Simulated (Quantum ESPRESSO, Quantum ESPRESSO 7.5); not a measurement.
# puckered GeS, 1 layer, stepped through strain along the first axis

What law, if any, do the results for puckered GeS, 1 layer follow against strain along the first axis?

Program: Quantum ESPRESSO 7.5. Level of theory: plane-wave DFT, PBE, GBRV ultrasoft pseudopotentials. Results are calculated unless marked as measured.

## (1) Set-up

The cell holds 4 atoms: 2 Ge and 2 S. Its edges and angles: a = 4.470 Å, b = 3.670 Å, c = 17.440 Å, α = 90.0°, β = 90.0°, γ = 90.0°. It derives from GeS. Vacuum lies along c.

Set-up: Cell and atoms are first relaxed; each strained cell is then held, the other axis too, and the atoms relax in it. A periodic run with 15 Å of vacuum in the starting cell gives the vacuum levels, and bands follow along a path.

Members -2, -1, 0, 1 and 2 took the same steps and show in the table alone.

## (2) Variable-cell relaxation of the reference

What the set-up leaves free in this member is relaxed.

ref.relax.in reads:

```
&control
  prefix = 'ref.relax'
  outdir = './out'
  pseudo_dir = './pseudo'
  nstep = 80
  forc_conv_thr = 0.0004
  calculation = 'vc-relax'
  etot_conv_thr = 1e-06
/
&system
  ibrav = 0
  nat = 4
  ntyp = 2
  ecutwfc = 50
  ecutrho = 250
  occupations = 'smearing'
  smearing = 'fd'
  degauss = 0.004
/
&electrons
  conv_thr = 1e-09
  mixing_beta = 0.4
  electron_maxstep = 120
  mixing_mode = 'plain'
/
&ions
/
&cell
  cell_dofree = '2Dxy'
  press_conv_thr = 0.3
/
ATOMIC_SPECIES
  Ge  72.6300  ge_pbe_v1.4.uspp.F.UPF
  S   32.0600  s_pbe_v1.4.uspp.F.UPF
CELL_PARAMETERS angstrom
  4.47000000000000 0.00000000000000 0.00000000000000
  0.00000000000000 3.67000000000000 0.00000000000000
  0.00000000000000 0.00000000000000 17.44000000000000
ATOMIC_POSITIONS crystal
  Ge  0.060000000000 0.000000000000 0.430045871560
  S   0.440000000000 0.500000000000 0.435779816514
  S   0.940000000000 0.000000000000 0.564220183486
  Ge  0.560000000000 0.500000000000 0.569954128440
K_POINTS automatic
  8 8 1 0 0 0
```

Started as:

```bash
> OMP_NUM_THREADS=1 mpirun -n 4 pw.x -nk 4 -in ref.relax.in > ref.relax.out
```

Log:

```text
Program PWSCF v.7.5 starts
[citation notice left out]

     Parallel version (MPI & OpenMP), running on       4 processor cores
     Number of MPI processes:                 4
     Threads/MPI process:                     1

     MPI processes distributed on     1 nodes
[...]
Current dimensions of program PWSCF are:
     Max number of different atomic species (ntypx) = 10
     Max number of k-points (npk) =  40000
     Max angular momentum in pseudopotentials (lmaxx) =  4
     Message from routine setup:
     using ibrav=0 with symmetry is DISCOURAGED, use correct ibrav instead

     K-points division:     npool     =       4
     Subspace diagonalization in iterative solution of the eigenvalue problem:
     a serial algorithm will be used

     G-vector sticks info
     --------------------
     sticks:   dense  smooth     PW     G-vecs:    dense   smooth      PW
     Sum        1165     933    281               128885    92213   14713

     Using Slab Decomposition

     bravais-lattice index     =            0
     lattice parameter (alat)  =       8.4471  a.u.
     unit-cell volume          =    1930.7083 (a.u.)^3
     number of atoms/cell      =            4
     number of atomic types    =            2
     number of electrons       =        40.00
     number of Kohn-Sham states=           24
     kinetic-energy cutoff     =      50.0000  Ry
     charge density cutoff     =     250.0000  Ry
     scf convergence threshold =      1.0E-09
     mixing beta               =       0.4000
     number of iterations used =            8  plain     mixing
     energy convergence thresh.=      1.0E-06
     force convergence thresh. =      4.0E-04
     press convergence thresh. =      3.0E-01
     Exchange-correlation=  SLA  PW   PBX  PBC
                           (   1   4   3   4   0   0   0)
     nstep                     =           80

     celldm(1)=   8.447076  celldm(2)=   0.000000  celldm(3)=   0.000000
     celldm(4)=   0.000000  celldm(5)=   0.000000  celldm(6)=   0.000000

     crystal axes: (cart. coord. in units of alat)
               a(1) = (   1.000000   0.000000   0.000000 )
               a(2) = (   0.000000   0.821029   0.000000 )
               a(3) = (   0.000000   0.000000   3.901566 )

     reciprocal axes: (cart. coord. in units 2 pi/alat)
               b(1) = (  1.000000  0.000000  0.000000 )
               b(2) = (  0.000000  1.217984  0.000000 )
               b(3) = (  0.000000  0.000000  0.256307 )

     PseudoPot. # 1 for Ge read from file:
     ./pseudo/ge_pbe_v1.4.uspp.F.UPF
     Pseudo is Ultrasoft + core correction, Zval = 14.0
     Generated by new atomic code, or converted to UPF format
     Using radial grid of  873 points,  6 beta functions with:
                l(1) =   0
                l(2) =   0
                l(3) =   1
                l(4) =   1
                l(5) =   2
                l(6) =   2
     Q(r) pseudized with  8 coefficients,  rinner =    1.400   1.400   1.400
                                                       1.400   1.400

     PseudoPot. # 2 for S  read from file:
     ./pseudo/s_pbe_v1.4.uspp.F.UPF
     Pseudo is Ultrasoft + core correction, Zval =  6.0
     Generated by new atomic code, or converted to UPF format
     Using radial grid of  907 points,  6 beta functions with:
                l(1) =   0
                l(2) =   0
                l(3) =   1
                l(4) =   1
                l(5) =   2
                l(6) =   2
     Q(r) pseudized with  8 coefficients,  rinner =    1.300   1.300   1.300
                                                       1.300   1.300

     atomic species   valence    mass     pseudopotential
     Ge               14.00    72.63000     Ge( 1.00)
     S                 6.00    32.06000     S ( 1.00)

      4 Sym. Ops. (no inversion) found ( 2 have fractional translation)

   Cartesian axes

     site n.     atom                  positions (alat units)
         1        Ge     tau(   1) = (   0.0600000   0.0000000   1.6778523  )
         2        S      tau(   2) = (   0.4400000   0.4105145   1.7002237  )
         3        S      tau(   3) = (   0.9400000   0.0000000   2.2013423  )
         4        Ge     tau(   4) = (   0.5600000   0.4105145   2.2237136  )

     number of k points=    25  Fermi-Dirac smearing, width (Ry)=  0.0040
                       cart. coord. in units 2pi/alat
        k(    1) = (   0.0000000   0.0000000   0.0000000), wk =   0.0312500
        k(    2) = (   0.0000000   0.1522480   0.0000000), wk =   0.0625000
        k(    3) = (   0.0000000   0.3044959   0.0000000), wk =   0.0625000
        k(    4) = (   0.0000000   0.4567439   0.0000000), wk =   0.0625000
        k(    5) = (   0.0000000  -0.6089918   0.0000000), wk =   0.0312500
        k(    6) = (   0.1250000   0.0000000   0.0000000), wk =   0.0625000
        k(    7) = (   0.1250000   0.1522480   0.0000000), wk =   0.1250000
        k(    8) = (   0.1250000   0.3044959   0.0000000), wk =   0.1250000
        k(    9) = (   0.1250000   0.4567439   0.0000000), wk =   0.1250000
        k(   10) = (   0.1250000  -0.6089918   0.0000000), wk =   0.0625000
[...]
k(   25) = (  -0.5000000  -0.6089918   0.0000000), wk =   0.0312500

     Dense  grid:   128885 G-vectors     FFT dimensions: (  48,  36, 180)

     Smooth grid:    92213 G-vectors     FFT dimensions: (  40,  32, 150)

     Estimated max dynamical RAM per process >     229.67 MB

     Estimated total dynamical RAM >     824.30 MB

     Initial potential from superposition of free atoms

     starting charge      39.9982, renormalised to      40.0000

     negative rho (up, down):  1.750E-04 0.000E+00
     Starting wfcs are   26 randomized atomic wfcs

     total cpu time spent up to now is        2.2 secs

     per-process dynamical memory:   118.7 Mb

     Self-consistent Calculation

     iteration #  1     ecut=    50.00 Ry     beta= 0.40
     Davidson diagonalization with overlap
     ethr =  1.00E-02,  avg # of iterations =  2.5

     Threshold (ethr) on eigenvalues was too large:
     Diagonalizing with lowered threshold

     Davidson diagonalization with overlap
     ethr =  3.69E-04,  avg # of iterations =  2.0

     negative rho (up, down):  2.258E-04 0.000E+00

     total cpu time spent up to now is        8.6 secs

     total energy              =    -475.53684215 Ry
     estimated scf accuracy    <       0.14415072 Ry

     iteration #  2     ecut=    50.00 Ry     beta= 0.40
[...]
negative rho (up, down):  2.681E-04 0.000E+00

[...]
NEW-OLD atomic charge density approx. for the potential
     New effective cutoffs (rho, wfc):  250.52   50.16

     negative rho (up, down):  3.551E-04 0.000E+00

     total cpu time spent up to now is       80.0 secs

     per-process dynamical memory:   125.8 Mb

     Self-consistent Calculation

     iteration #  1     ecut=    50.00 Ry     beta= 0.40
     Davidson diagonalization with overlap
     ethr =  1.00E-06,  avg # of iterations =  4.6

     Threshold (ethr) on eigenvalues was too large:
     Diagonalizing with lowered threshold

     Davidson diagonalization with overlap
     ethr =  2.14E-08,  avg # of iterations =  4.5

     negative rho (up, down):  3.567E-04 0.000E+00

     total cpu time spent up to now is       89.8 secs

     total energy              =    -475.56572212 Ry
     estimated scf accuracy    <       0.00001069 Ry

[...]
iteration #  7     ecut=    50.00 Ry     beta= 0.40
[...]
negative rho (up, down):  3.592E-04 0.000E+00

[...]
End of self-consistent calculation

[...]
the Fermi energy is    -0.6929 ev

!    total energy              =    -475.56572338 Ry
     estimated scf accuracy    <          3.1E-11 Ry
     smearing contrib. (-TS)   =      -0.00000000 Ry
     internal energy E=F+TS    =    -475.56572338 Ry

     The total energy is F=E-TS. E is the sum of the following terms:
     one-electron contribution =   -1333.59879951 Ry
     hartree contribution      =     685.93720331 Ry
     xc contribution           =    -133.25742072 Ry
     ewald contribution        =     305.35329354 Ry

     convergence has been achieved in   7 iterations

     negative rho (up, down):  3.592E-04 0.000E+00

     Forces acting on atoms (cartesian axes, Ry/au):

     atom    1 type  1   force =     0.00315415    0.00000000   -0.00387778
     atom    2 type  2   force =    -0.00315415    0.00000000    0.00157360
     atom    3 type  2   force =    -0.00315415    0.00000000   -0.00157360
     atom    4 type  1   force =     0.00315415    0.00000000    0.00387778

     Total force =     0.008650     Total SCF correction =     0.000012

     Computing stress (Cartesian axis) and pressure

     negative rho (up, down):  3.592E-04 0.000E+00
          total   stress  (Ry/bohr**3)                   (kbar)     P=       -0.70
  -0.00001525   0.00000000   0.00000000           -2.24        0.00        0.00
   0.00000000  -0.00000385   0.00000000            0.00       -0.57        0.00
   0.00000000   0.00000000   0.00000479            0.00        0.00        0.70

     Energy error            =      2.3E-04 Ry
     Gradient error          =      3.9E-03 Ry/Bohr
     Cell gradient error     =      2.2E+00 kbar

     number of scf cycles    =   3
     number of bfgs steps    =   2

     enthalpy           old  =    -475.5654944398 Ry
     enthalpy           new  =    -475.5657233827 Ry

     CASE: enthalpy          _new < enthalpy          _old

     new trust radius        =       0.0163131257 bohr
     new conv_thr            =            9.7E-11 Ry

     new unit-cell volume =   1923.50107 a.u.^3 (   285.03345 Ang^3 )
     density =      1.21980 g/cm^3

CELL_PARAMETERS (angstrom)
   4.456899160   0.000000000   0.000000000
   0.000000000   3.667047555   0.000000000
   0.000000000   0.000000000  17.440000000

ATOMIC_POSITIONS (crystal)
Ge               0.0630286834        0.0000000000        0.4293490061
S                0.4369713166        0.5000000000        0.4359801957
S                0.9369713166        0.0000000000        0.5640198043
Ge               0.5630286834        0.5000000000        0.5706509939

[...]
NEW-OLD atomic charge density approx. for the potential
     New effective cutoffs (rho, wfc):  251.11   50.29

     negative rho (up, down):  3.515E-04 0.000E+00

     total cpu time spent up to now is      115.5 secs

     per-process dynamical memory:   125.8 Mb

[...]
!    total energy              =    -475.56594550 Ry
[...]
Total force =     0.006041     Total SCF correction =     0.000009
[...]
number of bfgs steps    =   3
[...]
new trust radius        =       0.0220808674 bohr
[...]
!    total energy              =    -475.56607670 Ry
[...]
Total force =     0.006600     Total SCF correction =     0.000022
[...]
number of bfgs steps    =   4
[...]
new trust radius        =       0.0085995465 bohr
[...]
!    total energy              =    -475.56612749 Ry
[...]
Total force =     0.006728     Total SCF correction =     0.000018
[...]
number of bfgs steps    =   5
[...]
WARNING: bfgs curvature condition failed, Theta= 0.997
     new trust radius        =       0.0128989029 bohr
[...]
!    total energy              =    -475.56621608 Ry
[...]
Total force =     0.006229     Total SCF correction =     0.000026
[...]
number of bfgs steps    =   6
[...]
new trust radius        =       0.0193482303 bohr
[...]
!    total energy              =    -475.56649190 Ry
[...]
Total force =     0.000078     Total SCF correction =     0.000005
[...]
number of bfgs steps    =  21
[...]
new trust radius        =       0.0108270096 bohr
[...]
!    total energy              =    -475.56649516 Ry
[...]
Total force =     0.000413     Total SCF correction =     0.000008
[...]
number of bfgs steps    =  22
[...]
new trust radius        =       0.0160601249 bohr
[...]
Self-consistent Calculation

     iteration #  1     ecut=    50.00 Ry     beta= 0.40
     Davidson diagonalization with overlap
     ethr =  1.00E-06,  avg # of iterations =  3.0

     Threshold (ethr) on eigenvalues was too large:
     Diagonalizing with lowered threshold

     Davidson diagonalization with overlap
     ethr =  1.70E-09,  avg # of iterations =  6.0

     negative rho (up, down):  3.555E-04 0.000E+00

     total cpu time spent up to now is      800.3 secs

     total energy              =    -475.56650044 Ry
     estimated scf accuracy    <       0.00000061 Ry

[...]
iteration #  6     ecut=    50.00 Ry     beta= 0.40
[...]
negative rho (up, down):  3.548E-04 0.000E+00

[...]
End of self-consistent calculation

          k = 0.0000 0.0000 0.0000 ( 11567 PWs)   bands (ev):

   -25.6689 -25.6624 -25.6619 -25.6589 -25.6321 -25.6235 -25.6180 -25.6139
   -25.6064 -25.6011 -15.4668 -13.7806  -9.0927  -6.4242  -5.6800  -4.9386
    -4.3302  -3.0015  -2.9994  -1.5901   0.3185   1.3929   1.9673   2.8684

          k = 0.0000 0.1527 0.0000 ( 11551 PWs)   bands (ev):

   -25.6676 -25.6630 -25.6606 -25.6595 -25.6316 -25.6236 -25.6185 -25.6148
   -25.6057 -25.6008 -15.3463 -13.7190  -9.1901  -6.7054  -5.5754  -4.9099
    -4.5326  -3.3504  -2.7515  -1.6631   0.4500   1.7058   2.0169   2.5748

          k = 0.0000 0.3054 0.0000 ( 11530 PWs)   bands (ev):

   -25.6665 -25.6655 -25.6588 -25.6568 -25.6302 -25.6243 -25.6197 -25.6171
   -25.6039 -25.6001 -15.0007 -13.5967  -9.4545  -7.5096  -5.2722  -5.0815
    -4.3659  -3.5540  -2.5453  -1.9208   0.6916   0.8367   2.0818   2.1338

          k = 0.0000 0.4581 0.0000 ( 11520 PWs)   bands (ev):

   -25.6681 -25.6680 -25.6552 -25.6534 -25.6285 -25.6254 -25.6206 -25.6194
   -25.6016 -25.5996 -14.4891 -13.6119  -9.6248  -8.5120  -5.0016  -4.8849
    -3.9527  -3.6033  -2.5020  -2.3229   0.1941   1.0193   1.3216   1.6384

          k = 0.0000-0.6108 0.0000 ( 11576 PWs)   bands (ev):

   -25.669
[key lines of the parts left out:]
total energy              =    -475.56650051 Ry
the Fermi energy is    -0.6759 ev
convergence has been achieved in   6 iterations
```

Wall time 17 min (4 MPI ranks of Arm Neoverse V1, shared host); peak memory 0.96 GiB.

The steps of the relaxation (22 of 29):

```csv
step,energy less that of the first step (eV),largest force (eV/Å),volume (Å³)
1,0.0000,0.1866,286.10
2,-0.0027,0.1624,285.86
4,-0.0088,0.0912,285.03
5,-0.0106,0.0873,284.46
6,-0.0113,0.0937,284.32
8,-0.0141,0.0779,284.05
9,-0.0155,0.0439,283.93
10,-0.0157,0.0316,283.94
12,-0.0159,0.0124,284.00
13,-0.0159,0.0069,284.02
14,-0.0160,0.0063,284.05
16,-0.0160,0.0092,284.21
17,-0.0160,0.0105,284.36
18,-0.0161,0.0112,284.59
20,-0.0162,0.0084,285.41
21,-0.0162,0.0044,285.85
22,-0.0162,0.0011,286.03
24,-0.0164,0.0130,286.42
25,-0.0165,0.0173,286.54
26,-0.0166,0.0145,286.62
28,-0.0166,0.0007,286.63
29,-0.0167,0.0006,286.63
```

```csv
cell as run,before,after,change
a (Å),4.470,4.515,+1.0 %
b (Å),3.670,3.640,-0.8 %
```

The atoms that moved most (Å, along periodic axes as changes of fractional coordinates times the final cell, across vacuum about the mean position):

```csv
atom,dx,dy,dz,length
Ge1,0.037,0.000,-0.065,0.074
Ge4,0.037,0.000,0.065,0.074
S2,-0.037,0.000,0.061,0.071
S3,-0.037,0.000,-0.061,0.071
```

Final coordinates:

```xyz
4
Lattice="4.5146 0.0000 0.0000 0.0000 3.6404 0.0000 0.0000 0.0000 17.4400" Properties=species:S:1:pos:R:3
Ge    0.3076    0.0000    7.4353
S     1.9497    1.8202    7.6605
S     4.2070    0.0000    9.7795
Ge    2.5649    1.8202   10.0047
```

 The last row is no step: it is a fresh SCF in the final cell with a new plane-wave basis, -0 meV from the row before.

This step gave:

- free energy: -6470.4122 eV
- Fermi energy: -0.6946 eV

(Part 1 of 7 ends here.)

[Logs are printed without paths, hosts, clocks, repeated set-up lines and the standing remarks that a program may print on its own settings, such as how far it seeks lower states.]

[Hosts, paths, dates, database ids (printed as entryN), source tags and the programs' standing remarks are cut or masked in the printed files.]

[Maps of the electrostatic potential energy from the unnamed code leave out the sawtooth potential of an applied field or a dipole correction, so their vacuum need not be flat; planar profiles and work functions include it.]
